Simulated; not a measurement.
**SnCl2 (model cell, started as CdI2 type): following an unstable mode**

Which phase does SnCl2 (model cell, started as CdI2 type) fall into along its unstable mode, and how much energy does it gain?

Program: an electronic-structure code. Level of theory: DFT PBEsol, scalar-relativistic, plane waves, PAW. Results are calculated unless marked as measured.

The structure was built from a prototype and need not be the compound's stable phase.

### Step 1. Starting point

The structure is trigonal, space group P-3m1 (No. 164). Conventional cell: a = 4.204 Å, b = 4.204 Å, c = 6.187 Å, α = 90.00°, β = 90.00°, γ = 120.00°. Nearest to Sn lie 6 Cl at 2.85 Å. Nearest to Cl lie 3 Sn at 2.85 Å. Farther neighbours and most contacts between anions are not listed.

### Step 2. The dispersion

The cell comes from relaxations at this level that are not shown. Stability and thermal properties need the whole zone. Linear response on a 3×3×2 q mesh gives force constants as far as a supercell of that size would, and the tensors from the zone-centre run are typed in so that the long-range dipole term is interpolated apart.

Input file input.yaml:

```yaml
crystal:
  lattice:
    - [4.2044724114, 0.0, 0.0]
    - [-2.1022362057, 3.6411799178, 0.0]
    - [0.0, 0.0, 6.1865968417]
  atoms:
    - { symbol: Sn, position: [0.0, 0.0, 0.0] }
    - { symbol: Cl, position: [0.3333333333, 0.6666666667, 0.2403134684] }
    - { symbol: Cl, position: [0.6666666667, 0.3333333333, 0.7596865316] }
kpoints:
  mp_grid: { grid: [9, 9, 4] }
hamiltonian:
  xc: pbesol
scf:
  occupations: { method: fixed }
output:
  eigenvalues: true
phonons:
  method: dfpt
  qmesh: [3, 3, 2]
  temperatures: { t_max: 1000, t_step: 50 }
  qpath:
    path:
      - [[0.0, 0.0, 0.0], [0.5, 0.0, 0.0], [0.33333333, 0.33333333, 0.0], [0.0, 0.0, 0.0], [0.0, 0.0, 0.5], [0.5, 0.0, 0.5], [0.33333333, 0.33333333, 0.5], [0.0, 0.0, 0.5]]
      - [[0.5, 0.0, 0.5], [0.5, 0.0, 0.0]]
      - [[0.33333333, 0.33333333, 0.5], [0.33333333, 0.33333333, 0.0]]
    npoints: 10
  non_analytic_term:
    high_frequency_dielectric_tensor: [[4.7, 0.0, 0.0], [0.0, 4.7, 0.0], [0.0, 0.0, 2.9756]]
    born_effective_charges:
      - { species: Sn, tensor: [[4.2091, 0.0, 0.0], [0.0, 4.2091, 0.0], [0.0, 0.0, 1.4577]] }
      - { species: Cl, tensor: [[-2.1045, 0.0, 0.0], [0.0, -2.1045, 0.0], [0.0, 0.0, -0.7288]] }
      - { species: Cl, tensor: [[-2.1045, 0.0, 0.0], [0.0, -2.1045, 0.0], [0.0, 0.0, -0.7288]] }
    source: "zone-centre run at this cell"
```

Command:

```bash
$ dft run input.yaml --threads 4 --pin off --max-ram 7168MiB --backend cpu --events-out ev --progress --plain --runs-dir out
```

Numbers of over 12 decimals in the logs are rounded to 6 here.

Log:

```text
Warning: phonons: the dynamical matrix that this run interpolates holds no multipole term above the dipole-dipole one, and a site of this crystal is no centre of inversion, so its interpolated transverse optical and acoustic branches and sound speeds can stay off near Gamma, and the density of states and the thermodynamics with them. What a run solves at a wave vector of phonons.qpoints, Gamma apart, where the deck admits one, is free of this, and under fd what a larger phonons.supercell samples
Engine: dft, aarch64-unknown-linux-gnu
Pseudopotentials: kind: paw
Pseudopotential: Sn, paw, valence charge 14, recommended cutoff 420 eV (normal), Sn.paw
Pseudopotential: Cl, paw, valence charge 7, recommended cutoff 420 eV (normal), Cl.paw
Functional definition: PBEsol
  exchange = pbesol_x
  correlation = pbesol_c
Crystal: 3 atoms, lattice volume = 94.712 Å³
Basis set: ecut = 420 eV, 1839 PW (Γ), exchange–correlation on 60×60×90 points (8 copies of the dense FFT grid, shifted against one another)
Bands: 18, of which v1, the nominal top of the filled ones, is band 14 counted from 1 (13 counted from 0)
Symmetry: 12 space group operations
k-points: 43 of 324
Non-local potential: Sn, projectors of the file, l = 0: 2, l = 1: 2, l = 2: 2, l = 3: 2
Non-local potential: Cl, projectors of the file, l = 0: 2, l = 1: 2, l = 2: 2
PAW form: soft (Blöchl's): semilocal exchange-correlation on the pseudo side does not see the compensation charge
PAW frozen core: Sn, regenerated for the run's functional, and the local potential with it (the file was generated under x = pbe(κ = 0.804, μ = 0.219515), c = pbe(β = 0.066725))
PAW frozen core: Cl, regenerated for the run's functional, and the local potential with it (the file was generated under x = pbe(κ = 0.804, μ = 0.219515), c = pbe(β = 0.066725))
PAW one-centre angular grid: Sn, 590 points (default); XC on 64 Gauss nodes
PAW one-centre angular grid: Cl, 110 points (default); XC on 64 Gauss nodes
Initial density: superposition of atomic densities (neutral atoms: chi_scale 0, normalization atom), corrected by the library's trained network
Initial wavefunctions: pseudopotential atomic-orbital guess
Functional: x = pbesol(κ = 0.804, μ = 0.123457), c = pbesol(β = 0.046)
SCF iter   1: F=—  HF=-8074.206285 eV  |F-HF|=—  |Δ(HF+E_count)|=         —  Δρ=3.63e-3  dr2=1.94e-2  ethr=1.77e-3  ⟨swp⟩=5.0  Hψ=3486  notcnv=0  defer=80
preconditioner: auto → Resta (q_TF=auto, 2.227 Å⁻¹)  ε∞=2.7  [insulator: Δε(μ)=1.967 eV  Ē_g=15.575 eV  n_scr=22 (ndim 8)  ℏωp=20.2 eV  f_vac=0.154  ε∞_Penn≈2.7]
SCF iter   2: F=—  HF=-8074.199987 eV  |F-HF|=—  |Δ(HF+E_count)|=   6.30e-3  Δρ=1.31e-3  dr2=1.25e-3  ethr=6.92e-5  ⟨swp⟩=2.7  Hψ=1511  notcnv=0  defer=83
SCF iter   3: F=—  HF=-8074.199799 eV  |F-HF|=—  |Δ(HF+E_count)|=   1.89e-4  Δρ=3.86e-4  dr2=1.12e-4  ethr=4.46e-6  ⟨swp⟩=2.0  Hψ=1465  notcnv=0  defer=83
SCF iter   4: F=—  HF=-8074.199839 eV  |F-HF|=—  |Δ(HF+E_count)|=   4.02e-5  Δρ=1.25e-4  dr2=1.23e-5  ethr=4.00e-7  ⟨swp⟩=2.0  Hψ=1039  notcnv=0  defer=57
SCF iter   5: F=—  HF=-8074.199858 eV  |F-HF|=—  |Δ(HF+E_count)|=   1.90e-5  Δρ=1.97e-5  dr2=5.13e-7  ethr=4.39e-8  ⟨swp⟩=2.0  Hψ=1077  notcnv=0  defer=24
SCF iter   6: F=—  HF=-8074.199858 eV  |F-HF|=—  |Δ(HF+E_count)|=   1.51e-7  Δρ=3.21e-6  dr2=2.25e-8  ethr=1.83e-9  ⟨swp⟩=2.0  Hψ=1136  notcnv=0
SCF iter   7: F=—  HF=-8074.199858 eV  |F-HF|=—  |Δ(HF+E_count)|=   1.02e-7  Δρ=1.17e-6  dr2=2.06e-9  ethr=8.04e-11  ⟨swp⟩=2.0  Hψ=1134  notcnv=0  defer=2
SCF iter   8: F=—  HF=-8074.199858 eV  |F-HF|=—  |Δ(HF+E_count)|=   6.01e-9  Δρ=3.09e-7  dr2=1.17e-10  ethr=7.37e-12  ⟨swp⟩=2.1  Hψ=1145  notcnv=0  defer=6
SCF iter   9: F=-8074.199858 eV  HF=-8074.199858 eV  |F-HF|=5.46e-12  |Δ(HF+E_count)|=  3.51e-10  Δρ=5.40e-8  dr2=3.38e-12  ethr=1.00e-12  ⟨swp⟩=10.1  Hψ=5305  notcnv=0
SCF 1 converged in 9 iterations: F = -8074.199858 eV  dr2 = 3.38e-12
  greatest PAW one-centre occupation: 0.993 electrons in one spin orbital (limit 2), on the Sn atom at site 0 (counted from 0), in its partial waves of l = 2
NSCF: frozen V_eff on 43 k-points
NSCF: frozen V_eff on 95 k-points
DFPT response loops at q = (0, 0, 0) (fractional): preconditioner auto → none (the input reference at scf.mixing.eps_inf says where Resta's filter doesn't serve); β = 0.50; Broyden in place of MSR1
NSCF: frozen V_eff on 190 k-points
DFPT response loops at q = (0, 0, -0.5) (fractional): mixed as the last ones told, above
NSCF: frozen V_eff on 360 k-points
DFPT response loops at q = (0, 0.333333, 0) (fractional): mixed as the last ones told, above
NSCF: frozen V_eff on 360 k-points
DFPT response loops at q = (0, 0.333333, -0.5) (fractional): mixed as the last ones told, above
NSCF: frozen V_eff on 342 k-points
DFPT response loops at q = (0.333333, 0.333333, 0) (fractional): mixed as the last ones told, above
NSCF: frozen V_eff on 342 k-points
DFPT response loops at q = (0.333333, 0.333333, -0.5) (fractional): mixed as the last ones told, above
WARN: phonons: 15 modes above zero would be rigid motions if what is in doubt were free, and are counted in the zero-point energy, free energy, entropy and heat capacity. With what each adds to F at 1000 K, by the weight of its row in the mesh: 3.04 cm⁻¹ (-0.000 eV; rigid weight 1.000, of which rotation 0.000), 3.04 cm⁻¹ (-0.000 eV; rigid weight 1.000, of which rotation 0.000), 5.16 cm⁻¹ (-0.000 eV; rigid weight 1.000, of which rotation 0.000), 5.68 cm⁻¹ (-0.000 eV; rigid weight 0.999, of which rotation 0.000), 5.68 cm⁻¹ (-0.000 eV; rigid weight 0.999, of which rotation 0.000), 7.62 cm⁻¹ (-0.000 eV; [rest of the remark cut]
SCF converged after 9 iterations
Free energy (F): -8074.199858 eV
Harris-Foulkes:  -8074.199858 eV  (|F-HF|=5.46e-12)
Internal energy: -8074.199858 eV  (E = F + TS)
E sigma→0 (E₀):  -8074.199858 eV
Fermi energy:    2.938800 eV
--- Per-component energies (eV) ---
  E_band       = -221.472181
  E_kinetic    = 504.993920
  E_local      = -2014.109133  (includes V_loc(G=0)·N_el)
  E_nonlocal   = 26.403465
  E_hartree    = 969.767924
  E_xc         = -591.512602
  E_vxc        = -339.282062  (∫ρ·V_xc dr)
  E_paw        = -5342.341454  (= ΣΔE_a)
  E_vpaw       = -339.014387  (= ΣTr[D̂ρ^β])
  E_aug_tail   = 0.000189  (compensation charges beyond the density's cutoff)
  E_ewald      = -1627.843872
  E_core_change = 0.441704  (= ΣΔE_core)
  E_smearing   = -0.000000  (= −TS)
  E_closure    = -0.000000  (closes the sum)
  Σ components = -8074.199858   (vs F -8074.199858, Δ=0.00e0)
--- Band table (eV; the first three rows and the last of 43) ---
  k-point 0: bands = [... 10 lower, 0.6624, 0.6624, 1.2461, 1.6853, 5.1573, 6.8961, 6.8961, 10.0749]
  k-point 1: bands = [... 10 lower, 0.7045, 0.7045, 0.8255, 2.1139, 5.0702, 6.8464, 6.8464, 10.4105]
  k-point 2: bands = [... 10 lower, 0.5758, 0.7305, 0.7305, 2.3756, 4.9755, 6.7983, 6.7983, 11.1796]
  k-point 42: bands = [... 10 lower, -0.4116, 1.0299, 1.0299, 2.9388, 7.0332, 7.0332, 7.4371, 11.2314]
--- Phonons (Γ-DFPT): 4 representative perturbations + reference (Σ response iterations 13) ---
  ASR residual: 7.946e-5 → 0.000e0 eV/Å²; symmetrization residual: 1.172e-5 eV/Å²
  ASR residual per site (eV/Å²): 7.95e-5 2.70e-5 2.70e-5
  Γ frequencies (cm⁻¹): 0.00 0.00 0.00 57.17 57.17 147.38 147.38 172.42 182.27
--- Phonons (arbitrary-q DFPT): 6 irreducible q on the 3×3×2 mesh ---
  q = [0.0000, 0.0000, 0.0000] (star 1, of the zone-centre solve; hermiticity 4.32e-6, symmetrization 4.36e-12): -0.00 -0.00 0.00 57.17 57.17 147.38 147.38 172.42 182.27
  q = [0.0000, 0.0000, -0.5000] (star 1, 4 solved perturbations in 276 linear systems a pass and spin channel, the states on 95 of 324 k-point pairs; hermiticity 3.35e-6, symmetrization 4.18e-11): 9.17 9.17 16.77 61.86 61.86 146.19 146.19 170.69 204.91
  q = [0.0000, 0.3333, 0.0000] (star 6, 6 solved perturbations on 180 of 324 k-point pairs; hermiticity 2.34e-6, symmetrization 1.29e-11): -31.27 21.90 43.55 69.67 73.63 136.37 154.69 172.51 201.54
  q = [0.0000, 0.3333, -0.5000] (star 6, 6 solved perturbations on 180 of 324 k-point pairs; hermiticity 2.60e-6, symmetrization 4.79e-12): -32.03 11.07 43.10 68.78 73.91 137.30 157.69 169.83 191.76
  q = [0.3333, 0.3333, 0.0000] (star 2, 4 solved perturbations in 476 linear systems a pass and spin channel, the states on 171 of 324 k-point pairs; hermiticity 2.96e-6, symmetrization 1.38e-7): -73.51 53.43 73.82 73.82 98.41 98.41 156.89 156.89 185.25
  q = [0.3333, 0.3333, -0.5000] (star 2, 4 solved perturbations in 476 linear systems a pass and spin channel, the states on 171 of 324 k-point pairs; hermiticity 2.27e-6, symmetrization 1.56e-7): -68.16 55.10 76.55 76.55 101.64 101.64 155.84 155.84 184.02
  sum rule: each row above includes the acoustic sum rule's correction from the zone centre's row sums; it moved no ω² by more than (0.46 cm⁻¹)²
  mesh force constants: q→R imaginary residual 0.00e0; ASR residual 7.946e-5 → 0.000e0 eV/Å²; symmetrization residual 4.441e-15 eV/Å²
  interpolated dispersion: 94 rows × 9 modes
  density of states and harmonic sums: on the 18×18×10 q-mesh, interpolated from the force constants of a 3×3×2 supercell (with the dipole–dipole term of supplied tensors)
  largest difference from the sums on the solved wave vectors: F 2.31e-2 eV, S 4.81e-5 and C_V 2.49e-5 eV/K
  zero-point energy: 0.055636 eV/cell   skipped modes (ω ≤ 0): 250, of them read as no rigid motion or as one in doubt: 247 (7.654e-1 modes/cell left out, lowest -89.86 cm⁻¹)   rigid motions above zero, counted: 15   left out of the sums: 8.52e-2 of the cell's modes: C_V's classical limit lies that fraction below 3 k_B per atom; for a crystal, a wire or a layer, F and S can be off by more, and a phonons.interpolated_qmesh denser along its periods is the remedy for the sampling
```

The job ended after 2.8 min (4 threads of Arm Neoverse V1, shared host; peak memory 1 GiB).

In the SCF lines HF is the Harris–Foulkes energy and dr2 the Hartree energy of the density residual, in eV; the loop may stop once dr2 is under the threshold and the program's other checks hold. Hψ counts applications of the Hamiltonian.

This step gave:

```
gap on the k-mesh                                       : 2.037 eV
volume per atom                                         : 31.57 Å³
sum-rule residual before enforcement                    : 7.95e-5 eV/Å²
lowest frequency on the path                            : -89.86 cm⁻¹
point group                                             : -3m
highest frequency on the path or at a solved wavevector : 217.7 cm⁻¹
highest optical mode at the zone centre (no LO-TO term) : 182.3 cm⁻¹
lowest optical zone-centre mode                         : 57.17 cm⁻¹
lowest mode on the q mesh (acoustic modes at Γ apart)   : -73.51 cm⁻¹
```

Frequencies (cm⁻¹) solved at each irreducible wavevector; negative means imaginary. Frequencies by wavevector, by row:

| q in reciprocal lattice units | star | mode 1 | mode 2 | mode 3 | mode 4 | mode 5 | mode 6 | mode 7 | mode 8 | mode 9 |
| --- | --- | --- | --- | --- | --- | --- | --- | --- | --- | --- |
| 0 0 0 | 1 | 0 | 0 | 0 | 57.2 | 57.2 | 147.4 | 147.4 | 172.4 | 182.3 |
| 0 0 -0.5 | 1 | 9.2 | 9.2 | 16.8 | 61.9 | 61.9 | 146.2 | 146.2 | 170.7 | 204.9 |
| 0 0.3333 0 | 6 | -31.3 | 21.9 | 43.5 | 69.7 | 73.6 | 136.4 | 154.7 | 172.5 | 201.5 |
| 0 0.3333 -0.5 | 6 | -32 | 11.1 | 43.1 | 68.8 | 73.9 | 137.3 | 157.7 | 169.8 | 191.8 |
| 0.3333 0.3333 0 | 2 | -73.5 | 53.4 | 73.8 | 73.8 | 98.4 | 98.4 | 156.9 | 156.9 | 185.2 |
| 0.3333 0.3333 -0.5 | 2 | -68.2 | 55.1 | 76.5 | 76.5 | 101.6 | 101.6 | 155.8 | 155.8 | 184 |

Interpolated from a 3×3×2 q mesh, with the LO-TO term (at Γ the limit along the path; where Γ stands inside the path, tables give the limit on arrival). Phonon branches along the path, in cm⁻¹:

| point | branch 1 | branch 2 | branch 3 | branch 4 | branch 5 | branch 6 | branch 7 | branch 8 | branch 9 |
| --- | --- | --- | --- | --- | --- | --- | --- | --- | --- |
| Γ | 0 | 0 | 0 | 57 | 147 | 147 | 172 | 182 | 218 |
| halfway | 27 | 31 | 46 | 58 | 101 | 137 | 165 | 170 | 208 |
| M | -87 | -42 | 52 | 55 | 83 | 140 | 145 | 183 | 192 |
| halfway | -80 | 52 | 54 | 67 | 82 | 122 | 147 | 174 | 188 |
| K | -74 | 53 | 74 | 74 | 98 | 98 | 157 | 157 | 185 |
| halfway | 26 | 36 | 62 | 67 | 94 | 121 | 162 | 170 | 203 |
| Γ | 0 | 0 | 0 | 57 | 147 | 147 | 172 | 182 | 218 |
| halfway | 7 | 7 | 12 | 60 | 60 | 147 | 147 | 172 | 204 |
| A | 9 | 9 | 17 | 62 | 62 | 146 | 146 | 171 | 205 |
| halfway | 30 | 33 | 42 | 58 | 102 | 137 | 159 | 174 | 185 |
| L | -90 | -42 | 55 | 56 | 83 | 140 | 147 | 177 | 194 |
| halfway | -79 | 54 | 56 | 68 | 83 | 125 | 149 | 170 | 189 |
| H | -68 | 55 | 76 | 76 | 102 | 102 | 156 | 156 | 184 |
| halfway | 28 | 35 | 63 | 66 | 98 | 119 | 163 | 174 | 183 |
| A | 9 | 9 | 17 | 62 | 62 | 146 | 146 | 171 | 205 |
| jump to L | -90 | -42 | 55 | 56 | 83 | 140 | 147 | 177 | 194 |
| halfway | -88 | -42 | 54 | 55 | 83 | 140 | 146 | 180 | 193 |
| M | -87 | -42 | 52 | 55 | 83 | 140 | 145 | 183 | 192 |
| jump to H | -68 | 55 | 76 | 76 | 102 | 102 | 156 | 156 | 184 |
| halfway | -71 | 54 | 75 | 75 | 100 | 100 | 156 | 156 | 185 |
| K | -74 | 53 | 74 | 74 | 98 | 98 | 157 | 157 | 185 |

The phonon branches as a text plot (rows in cm⁻¹):

```
    211 |****             ****
    198 |    ****       **    *******   ****          *******
    186 |**     ********     *       ***    **********    *******
    173 |*******  **   **********************      *******
    160 |   **      *** **           ****    ********        ****
    147 |***  ******* **    *********    *****       ********
    134 | ********        ***        *******         ** *****
    122 |         **     * *         *      *      ***
    109 |           * *** *         *        ******   *
     96 |   *        **  *            *       ***  *         ****
     83 |    * ****** ***          *   * **********     *****
     70 |    **    ****  *             **   ***** **         ****
     57 |****  ********************** *  ********* **************
     45 |   ****        *  *         ****         *  *
     32 |  ***    *      ****       ****           ****
     19 | **               ***   ***** *            ****
      6 |**  **             *********                  *
     -7 |
    -19 |               *               *         *
    -32 |      * *                         *
    -45 |     * *      *                ***             *****
    -58 |                                        *
    -71 |      *    ***                      ****            ****
    -83 |       ****                     ****           *****
         Γ      M    K        Γ   A       L   H       A|L  M|H  K
```

Symmetry leaves 6 wavevectors to solve. The lowest mode among them, the acoustic zeros apart, lies at q = (0.333, 0.333, 0) and is imaginary, 73.5i cm⁻¹, so the energy falls along it. Between them the interpolated path dips to 90i cm⁻¹.

### Step 3. The mode frozen in, largest atomic shift 0 Å

The mode followed lies at q = (0.333, 0.333, 0) with frequency 73.5i cm⁻¹, the softest among the wavevectors solved. At small amplitude the distorted cell has space group no. 147 by a symmetry search on the positions. The undistorted cell that holds it gives the zero of energy on the same k mesh.

System of this step: SnCl2 (model cell, started as CdI2 type). Symmetry: P-3m1, No. 164, trigonal system. The conventional cell has a = 4.204 Å, b = 4.204 Å, c = 6.187 Å, α = 90.00°, β = 90.00°, γ = 120.00°. Sn has 6 Cl at 2.85 Å nearest. Nearest to Cl lie 3 Sn at 2.85 Å. Farther neighbours and most contacts between anions are not listed.

Input file input.yaml:

```yaml
crystal:
  lattice:
    - [0.0, 0.0, -6.1865968417]
    - [0.0, -7.2823598356, 0.0]
    - [-6.3067086171, -3.6411799178, 0.0]
  atoms:
    - { symbol: Sn, position: [0.0, 0.0, 0.0] }
    - { symbol: Sn, position: [0.0, 0.6666666667, 0.6666666667] }
    - { symbol: Sn, position: [0.0, 0.3333333333, 0.3333333333] }
    - { symbol: Cl, position: [0.7596865316, 0.3333333333, 0.6666666667] }
    - { symbol: Cl, position: [0.7596865316, 0.0, 0.3333333333] }
    - { symbol: Cl, position: [0.7596865316, 0.6666666667, 0.0] }
    - { symbol: Cl, position: [0.2403134684, 0.6666666667, 0.3333333333] }
    - { symbol: Cl, position: [0.2403134684, 0.3333333333, 0.0] }
    - { symbol: Cl, position: [0.2403134684, 0.0, 0.6666666667] }
kpoints:
  mp_grid: { grid: [4, 6, 6] }
hamiltonian:
  xc: pbesol
scf:
  occupations: { method: gaussian, width: 0.02 }
output:
  forces: true
  stress: true
  eigenvalues: true
```

Log:

```text
[...]
Crystal: 9 atoms, lattice volume = 284.136 Å³
Basis set: ecut = 420 eV, 5541 PW (Γ), exchange–correlation on 90×100×100 points (8 copies of the dense FFT grid, shifted against one another)
Bands: 51, of which v1, the nominal top of the filled ones, is band 42 counted from 1 (41 counted from 0)
Symmetry: 36 space group operations
[...]
k-points: 24 of 144
[...]
k-point 0: bands = [... 38 lower, 1.2461, 1.6852, 2.7220, 2.7220, 5.1572, 6.8960, 6.8960, 7.3987, ... 3 higher]
  k-point 1: bands = [... 38 lower, 1.2285, 1.9962, 2.6875, 2.7107, 5.3853, 6.6866, 6.8726, 6.9806, ... 3 higher]
  k-point 2: bands = [... 38 lower, 1.1783, 2.4260, 2.5716, 2.6979, 5.8975, 6.2634, 6.4126, 6.7524, ... 3 higher]
  k-point 23: bands = [... 38 lower, 0.8058, 2.4730, 2.4730, 2.4730, 6.0322, 6.0322, 6.0322, 7.4080, ... 3 higher]
[key lines of the parts left out:]
SCF converged after 6 iterations
Free energy (F): -24222.599559 eV
Fermi energy:    3.957127 eV
P = ⅓ Tr σ = 0.0039 GPa (0.039 kbar)
```

Elapsed: 6 s, on 4 threads; peak memory 0.79 GiB; 22 s of CPU time.

Numbers from this step:

```yaml
pressure: 0.003940 GPa
energy_from_the_undistorted_cell: 0 meV/atom
```

At this level the gap is 2.04 eV on the k-mesh of the self-consistent run, which can miss the band edges.

[end of part 1 of 2]

[Logs are printed without paths, hosts, clocks, repeated set-up lines and the standing remarks that a program may print on its own settings, such as how far it seeks lower states.]

[Hosts, paths, dates, database ids (printed as entryN), source tags and the programs' standing remarks are cut or masked in the printed files.]
